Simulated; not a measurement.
# Scatterers in a linear C chain

Which defect blocks the current most, and in which spin?

Method: DFT LDA, plane waves, PAW; relaxation of a chain's period, in the first sound run; inputs show where later runs differ.

### 1. Set-up

The cell holds 1 atom: 1 C. Cell: a = 7.500 Å, b = 7.500 Å, c = 1.414 Å, α = 90.0°, β = 90.0°, γ = 90.0°. Vacuum lies along a and b. The structure's axis is c.

### 2. Relaxing the period

Band widths follow the bond lengths, so the chain is relaxed first. The atoms and the third cell vector are free; the box across stays fixed as vacuum. Moments are seeded so that a magnetic state can form if it lies lower. A Fermi-Dirac smearing is set since the result may be a metal. The pressure printed is a third of the stress's trace over the whole box, vacuum included; only the stress along the axis is relaxed.

The input, input.yaml:

```yaml
crystal:
  lattice:
    - [7.5, 0.0, 0.0]
    - [0.0, 7.5, 0.0]
    - [0.0, 0.0, 1.4136]
  atoms:
    - { symbol: C, position: [0.5, 0.5, 0.0], spin: 0.3 }
magnetization:
  spin_polarized: true
kpoints:
  mp_grid: { grid: [1, 1, 57] }
scf:
  occupations: { method: fermi_dirac, width: 0.05 }
hamiltonian:
  xc: lda
relax:
  cell: { fix: [a, b, alpha, beta, gamma] }
  max_steps: 60
```

The run is started by

```sh
dft run input.yaml --threads 4 --pin off --max-ram 8192MiB --backend cpu --events-out ev --progress --plain --runs-dir out
```

Numbers of over 12 decimals in the logs are rounded to 6 here.

Output:

```text
Engine: dft, x86_64-unknown-linux-gnu
Pseudopotentials: kind: paw
Pseudopotential: C, paw, valence charge 4, recommended cutoff 420 eV (normal), C.paw
Functional definition: SPW92
  exchange = slater_x
  correlation = pw_c
Crystal: 1 atoms, lattice volume = 79.515 Å³
Basis set: ecut = 420 eV, 1581 PW (Γ)
Bands: 7, of which v1, the nominal top of the filled ones, is band 2 counted from 1 (1 counted from 0)
Symmetry: 16 space group operations
Space group: P4/mmm (ITA 123), of the structure as read, at distance tolerance 4.3e-5 Å
Magnetic group: BNS 123.339 (UNI 999), of the structure as read, at distance tolerance 4.3e-5 Å
k-points: 29 of 57
Non-local potential: C, projectors of the file, l = 0: 2, l = 1: 2, l = 2: 1
PAW form: soft (Blöchl's): semilocal exchange-correlation on the pseudo side does not see the compensation charge
PAW frozen core: C, regenerated for the run's functional, and the local potential with it (the file was generated under x = pbe(κ = 0.804, μ = 0.219515), c = pbe(β = 0.066725))
PAW one-centre angular grid: C, 110 points (default); XC on 64 Gauss nodes
Initial density: superposition of atomic densities (neutral atoms: chi_scale 0, normalization atom)
Starting moments: Σ|m| = 0.3 μB on 1 of 1 site
Initial wavefunctions: pseudopotential atomic-orbital guess
Functional: x = slater, c = lda
SCF iter   1: F=—  HF=-241.467321 eV  |F-HF|=—  |Δ(HF+E_count)|=         —  Δρ=2.03e-2 (↑1.39e-2 ↓2.03e-2)  dr2=7.58e-1  dr2_m=2.92e-2  M=0.040 μB ∫|m|=0.042 μB  β_m=0.30  ethr=3.10e-3  ⟨swp⟩=6.2  Hψ=3231  notcnv=0
preconditioner: auto → none  [insulator: Δε(μ)=0.420 eV  Ē_g=16.344 eV  σ=0.050 eV  W_gap=0.54  n_scr=8 (ndim 8)  ℏωp=7.3 eV  f_vac=0.680  D(μ)=0.40/eV (n_scr^D=4)  ε∞_Penn≈1.2]
SCF iter   2: F=—  HF=-241.254797 eV  |F-HF|=—  |Δ(HF+E_count)|=   2.13e-1  Δρ=1.23e-2 (↑8.53e-3 ↓1.23e-2)  dr2=2.15e-1  dr2_m=1.55e-2  M=0.035 μB ∫|m|=0.037 μB  β_m=0.30  ethr=3.10e-3  ⟨swp⟩=2.8  Hψ=1192  notcnv=0  defer=30
SCF iter   3: F=—  HF=-241.186367 eV  |F-HF|=—  |Δ(HF+E_count)|=   6.84e-2  Δρ=4.55e-3 (↑4.55e-3 ↓3.76e-3)  dr2=8.25e-3  dr2_m=7.94e-3  M=0.034 μB ∫|m|=0.034 μB  β_m=0.30  ethr=3.10e-3  ⟨swp⟩=2.1  Hψ=728  notcnv=0  defer=30
SCF iter   4: F=—  HF=-241.189101 eV  |F-HF|=—  |Δ(HF+E_count)|=   2.73e-3  Δρ=2.62e-3 (↑2.16e-3 ↓2.62e-3)  dr2=5.01e-4  dr2_m=4.09e-3  M=0.032 μB ∫|m|=0.032 μB  β_m=0.30  ethr=2.06e-4  ⟨swp⟩=2.7  Hψ=700  notcnv=0  defer=42
SCF iter   5: F=—  HF=-241.190614 eV  |F-HF|=—  |Δ(HF+E_count)|=   1.51e-3  Δρ=1.77e-3 (↑1.77e-3 ↓1.75e-3)  dr2=6.25e-6  dr2_m=2.25e-3  M=0.028 μB ∫|m|=0.029 μB  β_m=0.30  ethr=1.25e-5  ⟨swp⟩=2.1  Hψ=482  notcnv=0  defer=42
SCF iter   6: F=—  HF=-241.191541 eV  |F-HF|=—  |Δ(HF+E_count)|=   9.28e-4  Δρ=1.34e-3 (↑1.32e-3 ↓1.34e-3)  dr2=6.28e-7  dr2_m=1.29e-3  M=0.025 μB ∫|m|=0.025 μB  β_m=0.30  ethr=1.56e-7  ⟨swp⟩=2.1  Hψ=538  notcnv=0  defer=40
SCF iter   7: F=—  HF=-241.192066 eV  |F-HF|=—  |Δ(HF+E_count)|=   5.24e-4  Δρ=1.03e-3 (↑1.03e-3 ↓1.03e-3)  dr2=6.24e-10  dr2_m=7.72e-4  M=0.021 μB ∫|m|=0.021 μB  β_m=0.30  ethr=2.50e-9  ⟨swp⟩=5.3  Hψ=1066  notcnv=0
Mixer restart at iter 7: flushing history
spin-set hold released at iteration 7 (site moments contracting): the magnetisation degrees of freedom join the quasi-Newton model from the next iteration; the mixer history was flushed
SCF iter   8: F=—  HF=-241.192381 eV  |F-HF|=—  |Δ(HF+E_count)|=   3.15e-4  Δρ=8.09e-4 (↑8.09e-4 ↓8.08e-4)  dr2=3.18e-10  dr2_m=4.77e-4  M=0.018 μB ∫|m|=0.018 μB  β_m=0.59  ethr=1.56e-11  ⟨swp⟩=5.0  Hψ=1026  notcnv=0
SCF iter   9: F=—  HF=-241.192921 eV  |F-HF|=—  |Δ(HF+E_count)|=   5.40e-4  Δρ=1.66e-4 (↑1.66e-4 ↓1.66e-4)  dr2=2.85e-12  dr2_m=2.00e-5  M=0.004 μB ∫|m|=0.004 μB  β_m=0.82  ethr=7.96e-12  ⟨swp⟩=5.8  Hψ=1144  notcnv=0
SCF iter  10: F=—  HF=-241.192948 eV  |F-HF|=—  |Δ(HF+E_count)|=   2.71e-5  Δρ=1.97e-5 (↑1.97e-5 ↓1.97e-5)  dr2=7.81e-13  dr2_m=2.83e-7  M=0.000 μB ∫|m|=0.000 μB  β_m=0.91  ethr=1.00e-12  ⟨swp⟩=4.8  Hψ=1008  notcnv=0
SCF iter  11: F=—  HF=-241.192948 eV  |F-HF|=—  |Δ(HF+E_count)|=   2.10e-7  Δρ=1.82e-6 (↑1.82e-6 ↓1.80e-6)  dr2=6.16e-13  dr2_m=2.38e-9  M=-0.000 μB ∫|m|=0.000 μB  β_m=0.96  ethr=1.00e-12  ⟨swp⟩=4.0  Hψ=915  notcnv=0
SCF iter  12: F=—  HF=-241.192948 eV  |F-HF|=—  |Δ(HF+E_count)|=   2.82e-9  Δρ=2.06e-7 (↑2.06e-7 ↓1.92e-7)  dr2=4.80e-13  dr2_m=2.88e-11  M=0.000 μB ∫|m|=0.000 μB  β_m=0.93  ethr=1.00e-12  ⟨swp⟩=2.6  Hψ=761  notcnv=0
SCF iter  13: F=-241.192948 eV  HF=-241.192948 eV  |F-HF|=0.00e0  |Δ(HF+E_count)|=  4.10e-11  Δρ=2.31e-8 (↑1.36e-8 ↓2.31e-8)  dr2=2.72e-13  dr2_m=2.18e-13  M=0.000 μB ∫|m|=0.000 μB  ethr=1.00e-12  ⟨swp⟩=1.5  Hψ=617  notcnv=0
WARN: the starting moments were not kept: the SCF closed with an absolute magnetisation of 6.6e-7 μB, where they sum to 0.3 μB in size (1 site). That is at most 0.1 of that sum. Measured as dr2_m measures the in/out step, that magnetisation stands 3.2e-13 eV from none, at or under the dr2_threshold of 1.0e-7 eV: it is no larger than a step whose dr2_m would equal this threshold. The system may hold no moment; this SC [...]
SCF 1 converged in 13 iterations: F = -241.192948 eV  dr2 = 2.72e-13
  greatest PAW one-centre occupation: 0.621 electrons in one spin orbital (limit 2), on the C atom at site 0 (counted from 0), in its partial waves of l = 0
relax step   1: F+E_penalty+E_count = -241.19294804 eV  Δ(F+E_penalty+E_count) = +0.000e0 eV  max|allowed force component| = 0.000e0 eV/Å  Δτ_max = 0.0000 Å  P = -7.037 GPa  Ω = 79.515 Å³  fix = [a, b, alpha, beta, gamma]  reactions: a +0.015, b +0.015 GPa  (13 SCF iters, dr2 threshold 1.00e-7 eV, accepted)
Crystal: 1 atoms, lattice volume = 75.589 Å³
Basis set: ecut = 420 eV, 1501 PW (Γ)
Initial density: handed on by an earlier stage of this run
Starting moments: Σ|m| = 0.3 μB on 1 of 1 site; this step starts from the density that it was given
Initial wavefunctions: those handed on with the density
iter 1 solved again at ethr=1.86e-3 eV; its pass at ethr=3.10e-3 eV (dr2=7.43e-2 eV) is discarded
SCF iter   1: F=—  HF=-241.648950 eV  |F-HF|=—  |Δ(HF+E_count)|=         —  Δρ=5.09e-3 (↑4.64e-3 ↓5.09e-3)  dr2=7.54e-2  dr2_m=8.55e-5  M=0.005 μB ∫|m|=0.005 μB  β_m=0.30  ethr=1.86e-3  ⟨swp⟩=1.0  Hψ=4221  notcnv=0
preconditioner: auto → none  [insulator: Δε(μ)=0.641 eV  Ē_g=18.660 eV  σ=0.050 eV  W_gap=0.72  n_scr=8 (ndim 8)  ℏωp=8.5 eV  f_vac=0.716  D(μ)=0.52/eV (n_scr^D=4)  ε∞_Penn≈1.2]
[...]
SCF iter   5: F=—  HF=-241.778466 eV  |F-HF|=—  |Δ(HF+E_count)|=   5.93e-7  Δρ=2.15e-5 (↑2.15e-5 ↓1.94e-5)  dr2=1.53e-8  dr2_m=2.69e-7  M=0.001 μB ∫|m|=0.001 μB  β_m=0.91  ethr=2.50e-9  ⟨swp⟩=3.3  Hψ=1354  notcnv=0
iter 6 did not close the SCF: its close was put off for a magnetic moment that had not settled (scf_convergence_deferred on its scf_iter line)
SCF iter   6: F=-241.778466 eV  HF=-241.778466 eV  |F-HF|=4.48e-9  |Δ(HF+E_count)|=   3.60e-7  Δρ=4.23e-6 (↑2.99e-6 ↓4.23e-6)  dr2=2.84e-9  dr2_m=8.06e-9  M=0.000 μB ∫|m|=0.000 μB  β_m=0.95  ethr=3.82e-10  ⟨swp⟩=3.8  Hψ=915  notcnv=0
iter 7 did not close the SCF: its close was put off for a magnetic moment that had not settled (scf_convergence_deferred on its scf_iter line)
SCF iter   7: F=-241.778466 eV  HF=-241.778466 eV  |F-HF|=2.41e-11  |Δ(HF+E_count)|=   1.02e-8  Δρ=1.35e-7 (↑1.35e-7 ↓1.14e-7)  dr2=3.50e-11  dr2_m=4.61e-12  M=0.000 μB ∫|m|=0.000 μB  β_m=0.98  ethr=7.10e-11  ⟨swp⟩=1.3  Hψ=1121  notcnv=0
SCF iter   8: F=-241.778466 eV  HF=-241.778466 eV  |F-HF|=5.68e-14  |Δ(HF+E_count)|=  9.86e-12  Δρ=5.85e-9 (↑5.85e-9 ↓5.45e-9)  dr2=6.90e-14  dr2_m=1.13e-14  M=0.000 μB ∫|m|=0.000 μB  ethr=1.00e-12  ⟨swp⟩=1.0  Hψ=1098  notcnv=0
the starting moments were not kept: the SCF closed with an absolute magnetisation of 8.6e-8 μB, where they sum to 0.3 μB in size (1 site). That is at most 0.1 of that sum. Measured as dr2_m measures the in/out step, that magnetisation stands 4.2e-15 eV from none, at or under the dr2_threshold of 1.0e-7 eV: it is no larger than a step whose dr2_m would equal this threshold.
SCF 3 converged in 8 iterations: F = -241.778466 eV  dr2 = 6.90e-14
  greatest PAW one-centre occupation: 0.692 electrons in one spin orbital (limit 2), on the C atom at site 0 (counted from 0), in its partial waves of l = 0
relax step   3: F+E_penalty+E_count = -241.77846634 eV  Δ(F+E_penalty+E_count) = -1.628e-1 eV  max|allowed force component| = 0.000e0 eV/Å  Δτ_max = 0.0000 Å  P = +0.061 GPa  Ω = 71.712 Å³  energy of the carried Pulay correction = +3.046e-3 eV  fix = [a, b, alpha, beta, gamma]  reactions: a +0.034, b +0.034 GPa  (8 SCF iters, dr2 threshold 1.00e-7 eV, accepted)
[...]
relax step   4: F+E_penalty+E_count = -241.77846411 eV  Δ(F+E_penalty+E_count) = +2.230e-6 eV  max|allowed force component| = 0.000e0 eV/Å  Δτ_max = 0.0000 Å  P = +0.021 GPa  Ω = 71.743 Å³  energy of the carried Pulay correction = +3.034e-3 eV  fix = [a, b, alpha, beta, gamma]  reactions: a +0.034, b +0.034 GPa  (6 SCF iters, dr2 threshold 3.32e-8 eV, accepted)
Initial wavefunctions: pseudopotential atomic-orbital guess (no wavefunctions were taken with the density)
iter 1 solved again at ethr=1.02e-7 eV; its pass at ethr=3.10e-3 eV (dr2=4.08e-6 eV) is discarded
SCF iter   1: F=—  HF=-241.776718 eV  |F-HF|=—  |Δ(HF+E_count)|=         —  Δρ=8.22e-5 (↑8.22e-5 ↓8.22e-5)  dr2=1.90e-6  dr2_m=1.77e-13  M=-0.000 μB ∫|m|=0.000 μB  β_m=0.30  ethr=1.02e-7  ⟨swp⟩=3.2  Hψ=4443  notcnv=0
preconditioner: auto → none  [insulator: Δε(μ)=0.750 eV  Ē_g=19.350 eV  σ=0.050 eV  W_gap=0.75  n_scr=12 (ndim 8)  ℏωp=8.8 eV  f_vac=0.734  D(μ)=0.53/eV (n_scr^D=4)  ε∞_Penn≈1.2]
SCF iter   2: F=—  HF=-241.776719 eV  |F-HF|=—  |Δ(HF+E_count)|=   5.46e-7  Δρ=5.73e-5 (↑5.73e-5 ↓5.73e-5)  dr2=8.81e-7  dr2_m=6.14e-14  M=-0.000 μB ∫|m|=0.000 μB  β_m=0.62  ethr=4.74e-8  ⟨swp⟩=1.0  Hψ=406  notcnv=0
SCF iter   3: F=—  HF=-241.776719 eV  |F-HF|=—  |Δ(HF+E_count)|=   3.16e-7  Δρ=2.82e-6 (↑2.82e-6 ↓2.82e-6)  dr2=2.01e-9  dr2_m=1.92e-13  M=-0.000 μB ∫|m|=0.000 μB  β_m=0.64  ethr=2.20e-8  ⟨swp⟩=1.1  Hψ=419  notcnv=0
SCF iter   4: F=—  HF=-241.776719 eV  |F-HF|=—  |Δ(HF+E_count)|=   5.46e-9  Δρ=4.17e-7 (↑4.16e-7 ↓4.17e-7)  dr2=2.08e-10  dr2_m=2.31e-15  M=-0.000 μB ∫|m|=0.000 μB  β_m=0.82  ethr=5.02e-11  ⟨swp⟩=2.0  Hψ=518  notcnv=0
SCF iter   5: F=—  HF=-241.776719 eV  |F-HF|=—  |Δ(HF+E_count)|=  1.07e-11  Δρ=2.44e-7 (↑2.38e-7 ↓2.44e-7)  dr2=1.23e-10  dr2_m=7.40e-15  M=-0.000 μB ∫|m|=0.000 μB  β_m=0.70  ethr=5.20e-12  ⟨swp⟩=2.0  Hψ=524  notcnv=0
SCF iter   6: F=—  HF=-241.776719 eV  |F-HF|=—  |Δ(HF+E_count)|=  4.32e-11  Δρ=1.05e-7 (↑1.01e-7 ↓1.05e-7)  dr2=2.09e-11  dr2_m=2.87e-15  M=-0.000 μB ∫|m|=0.000 μB  β_m=0.85  ethr=3.08e-12  ⟨swp⟩=1.7  Hψ=504  notcnv=0
SCF iter   7: F=-241.776719 eV  HF=-241.776719 eV  |F-HF|=1.25e-12  |Δ(HF+E_count)|=  8.19e-12  Δρ=2.91e-8 (↑2.74e-8 ↓2.91e-8)  dr2=1.58e-12  dr2_m=5.46e-16  M=-0.000 μB ∫|m|=0.000 μB  ethr=1.00e-12  ⟨swp⟩=5.1  Hψ=1054  notcnv=0
the starting moments were not kept: the SCF closed with an absolute magnetisation of 8.1e-9 μB, where they sum to 0.3 μB in size (1 site). That is at most 0.1 of that sum. Measured as dr2_m measures the in/out step, that magnetisation stands 6.3e-17 eV from none, at or under the dr2_threshold of 1.0e-11 eV: it is no larger than a step whose dr2_m would equal this threshold.
SCF 5 converged in 7 iterations: F = -241.776719 eV  dr2 = 1.58e-12
relax step   5: F+E_penalty+E_count = -241.77671885 eV  Δ(F+E_penalty+E_count) = +1.745e-3 eV  max|allowed force component| = 0.000e0 eV/Å  Δτ_max = 0.0000 Å  P = -0.009 GPa  Ω = 71.743 Å³  fix = [a, b, alpha, beta, gamma]  reactions: a +0.010, b +0.010 GPa  stress off target by 4.52e-2 GPa on what of the cell is left free  SCF on the basis re-selected at this cell (its energy is not comparable with the rows above)  (7 SCF iters)
basis re-selected at this cell: Δ(F+E_penalty+E_count) = +1.745e-3 eV, ΔP = -0.030 GPa vs the last step (what re-selecting the basis moved, of the pressure what is left beyond the Pulay correction that the steps carried, after the strain that the cell walked since its last selection, with what the two solves' SCF thresholds leave and, on support functions, any second-order correction that the steps lacked; it is no measure of the basis error at this ecutwfc). The dense FFT grid was sized anew with the basis: this SCF ran on 54×54×9 points, the steps before it on 54×54×10, so part of this shift can come from that change (see relax.cell in the input reference). [rest of the remark cut]
SCF converged after 7 iterations
Magnetization: -0.0000 μB (2.0000 up, 2.0000 down)
Absolute magnetization: 0.0000 μB (∫|ρ↑−ρ↓|, with the PAW one-centre terms)
Spin contamination: 0.0000 ħ² per cell (⟨S²⟩ above its minimum at these occupations)
Per-site moments (μB) at R_I (Å): [(-3.84031275572536e-9, 0.526112)]
Free energy (F): -241.776719 eV
Harris-Foulkes:  -241.776719 eV  (|F-HF|=1.25e-12)
Internal energy: -241.772773 eV  (E = F + TS)
E sigma→0 (E₀):  -241.774746 eV
Entropy (-TS):   -0.003946 eV (-3.946 meV/atom)
Fermi energy:    -4.138017 eV
--- Per-component energies (eV) ---
  E_band       = -48.871845
  E_kinetic    = 88.788845
  E_local      = -466.304326  (includes V_loc(G=0)·N_el)
  E_nonlocal   = 29.195934
  E_hartree    = 182.175569
  E_xc         = -46.028794
  E_vxc        = -57.108956  (∫ρ·V_xc dr)
  E_paw        = -92.013314  (= ΣΔE_a)
  E_vpaw       = -7.794508  (= ΣTr[D̂ρ^β])
  E_aug_tail   = 0.000010  (compensation charges beyond the density's cutoff)
  E_ewald      = 62.350472
  E_core_change = 0.062833  (= ΣΔE_core)
  E_smearing   = -0.003946  (= −TS)
  E_closure    = 0.000000  (closes the sum)
  Σ components = -241.776719   (vs F -241.776719, Δ=0.00e0)
--- Forces (eV/Å), atoms counted from 1 ---
  atom   1  C      0.00000000     0.00000000     0.00000000
  max |Σ_I F_I| component: 1.58e-30 eV/Å
--- Stress (GPa, compression-positive) ---
        0.009557       0.000000       0.000000
        0.000000       0.009557       0.000000
        0.000000       0.000000      -0.045202
  P = ⅓ Tr σ = -0.0087 GPa (-0.087 kbar)
--- Relaxed structure (4 steps of the walk, 4 accepted, 1 SCFs on fresh bases) ---
  F+E_penalty+E_count = -241.77671885 eV   max|allowed force component| = 0.000e0 eV/Å   (the final SCF, on the basis selected at the relaxed cell)
  cell:  # Å, volume = 71.7425 Å³
    - [7.5, 0.0, 0.0]
    - [0.0, 7.5, 0.0]
    - [0.0, 0.0, 1.275422]
  atoms:
    - { symbol: C, position: [0.5, 0.5, 0.0] }
```

It took 3.3 s on 4 threads of AMD EPYC 9R14 (Zen 4), shared host; peak memory 0.36 GiB; 8.1 s of CPU time.

Relaxation path:

```csv
step,energy less that of the first step (eV),largest force component (eV/Å),pressure (GPa),volume (Å³)
1,0.0000,0.0000,-7.04,79.52
2,-0.4227,0.0000,-4.19,75.59
3,-0.5855,0.0000,0.06,71.71
4,-0.5855,0.0000,0.02,71.74
5*,-0.5838,0.0000,-0.01,71.74
```

Relaxation steps marked * repeat the geometry before them on a plane-wave basis chosen anew for their cell, so energy and pressure can jump there.

```csv
cell as run,before,after,change
c (Å),1.414,1.275,-9.8 %
```

Final coordinates:

```cif
data_structure
_symmetry_space_group_name_H-M 'P 1'
_symmetry_Int_Tables_number 1
_cell_length_a 7.5000
_cell_length_b 7.5000
_cell_length_c 1.2754
_cell_angle_alpha 90.000
_cell_angle_beta 90.000
_cell_angle_gamma 90.000
_cell_volume 71.74
loop_
_atom_site_label
_atom_site_type_symbol
_atom_site_fract_x
_atom_site_fract_y
_atom_site_fract_z
_atom_site_occupancy
C1 C 0.50000 0.50000 0.00000 1
```

Numbers from this step:

```yaml
energy_at_zero_smearing: -241.7747 eV
cell_length_along_the_wire: 1.275 Å
```

The cell's length comes to 1.275 Å with no moment.

### 3. Bands of the perfect wire

This step: DFT LDA, plane waves, PAW; channels and complex bands of a perfect chain.

At the relaxed period the Bloch states of the perfect chain are found at each energy: those that move forward count the open channels, and those that decay describe how a disturbance dies away inside the wire itself. An energy step of 0.035 eV is under the 0.039 eV that the program asks for its thermal average at 300 K.

The input, input.yaml:

```yaml
crystal:
  lattice:
    - [7.5, 0.0, 0.0]
    - [0.0, 7.5, 0.0]
    - [0.0, 0.0, 1.2754223392]
  atoms:
    - { symbol: C, position: [0.5, 0.5, 0.0] }
kpoints:
  mp_grid: { grid: [1, 1, 63] }
scf:
  occupations: { method: fermi_dirac, width: 0.05 }
hamiltonian:
  xc: lda
output:
  transmission:
    e_range: [-2, 2]
    de: 0.035
    kmesh: [1, 1]
    reduced_basis: true
    leads: [[0, 0]]
```

Output:

```text
[...]
Crystal: 1 atoms, lattice volume = 71.743 Å³
Basis set: ecut = 420 eV, 1389 PW (Γ)
Bands: 6, of which v1, the nominal top of the filled ones, is band 2 counted from 1 (1 counted from 0)
Symmetry: 16 space group operations
[...]
k-points: 32 of 63
[...]
SCF iter   1: F=—  HF=-241.775302 eV  |F-HF|=—  |Δ(HF+E_count)|=         —  Δρ=4.65e-3  dr2=5.56e-3  ethr=1.77e-3  ⟨swp⟩=5.7  Hψ=1652  notcnv=0
[...]
SCF iter   6: F=-241.777108 eV  HF=-241.777108 eV  |F-HF|=1.11e-11  |Δ(HF+E_count)|=   1.85e-9  Δρ=1.15e-7  dr2=9.76e-12  ethr=7.60e-12  ⟨swp⟩=3.0  Hψ=816  notcnv=0
SCF 1 converged in 6 iterations: F = -241.777108 eV  dr2 = 9.76e-12
[...]
transmission: 2 of 12 steps passed
transmission: 4 of 12 steps passed
[...]
transmission: 12 of 12 steps passed
SCF converged after 6 iterations
Free energy (F): -241.777108 eV
[...]
Internal energy: -241.773538 eV  (E = F + TS)
E sigma→0 (E₀):  -241.775323 eV
Entropy (-TS):   -0.003571 eV (-3.571 meV/atom)
Fermi energy:    -3.896589 eV
[...]
--- Band table (eV; the first three rows and the last of 32) ---
[...]
--- Transmission ---
  basis      : 497 plane waves across, 2 finite elements along
  points     : 1, standing for a mesh of 1 x 1
  filling    : by the input's occupations and mesh, since the crystals that have channels conduct as metals do. If one of these is a semiconductor, that mesh has misplaced its level
  energies   : 115 from -2.000000 to 1.990000 eV about the Fermi level, 0.035000 eV apart; the leads are filled to 0.000000 eV, and channels, transmission and decay are at -0.005000 eV
  crystal 0  : C1, at the sites [0, 0], period 1.2754 Å: whole cells are its period
    offset         : up to 0.0000 Å between an atom of the period and one for which it stands
    filled         : 114.2 meV over the level at which it is neutral
    channels       : 2.000000e0 a spin
    conductance    : 2.7549e14 S/m² at 300 K; may be off by some 0.0 % by where its bands' edges are placed, 0.0 % from the distance to neutral
```

It took 2.8 s on 4 threads; peak memory 0.4 GiB; 8.6 s of CPU time.

Numbers from this step:

- energy at zero smearing: -241.7753 eV
- channels at the energy nearest the Fermi level, one spin: 2
- conductance of the lead as this run defines it: 2.000 G₀
- band gap: 0 eV

The open channels of the lead, one spin stays at 2 for energy from -2 to 1.99 eV.

The slowest values at each energy, most degenerate partners merged, listed up to 1.5 1/Å. Im kz of the slowest decaying states against energy, zero at the Fermi level:

```csv
energy (eV),decay 1 (Å⁻¹),decay 2 (Å⁻¹),decay 3 (Å⁻¹),decay 4 (Å⁻¹)
-2.000,0.925,1.30,1.49,-
-1.790,0.927,1.27,1.47,-
-1.615,0.929,1.26,1.45,-
-1.405,0.93,1.23,1.43,1.48
-1.195,0.931,1.21,1.42,1.46
-0.985,0.931,1.19,1.40,1.44
-0.810,0.931,1.17,1.38,1.43
-0.600,0.931,1.14,1.36,1.41
-0.390,0.930,1.12,1.34,1.39
-0.215,0.929,1.09,1.32,1.37
-0.005,0.927,1.07,1.30,1.35
0.205,0.925,1.04,1.28,1.33
0.415,0.922,1.01,1.26,1.31
0.590,0.920,0.989,1.24,1.29
0.800,0.916,0.960,1.22,1.27
1.010,0.912,0.930,1.19,1.25
1.185,0.904,0.909,1.17,1.23
1.395,0.872,0.904,1.15,1.21
1.605,0.838,0.899,1.13,1.18
1.815,0.804,0.893,1.10,1.16
```

By hand: the program gives 2.7549 × 10^14 S/m² over the cell's cross-section of 56.25 Å² = 5.625 × 10^-19 m², so one cell conducts 1.550 × 10^-4 S. Divided by G0 = 2e²/h = 7.748 × 10^-5 S this is 2.00 G0, a resistance of 6.45 kΩ.

At the computed energy nearest the Fermi level there are 2 channels a spin, and the thermal average gives 2.00 G₀.

(Continued in part 2 of 4.)

[Logs are printed without paths, hosts, clocks, repeated set-up lines and the standing remarks that a program may print on its own settings, such as how far it seeks lower states.]

[Hosts, paths, dates, database ids (printed as entryN), source tags and the programs' standing remarks are cut or masked in the printed files.]
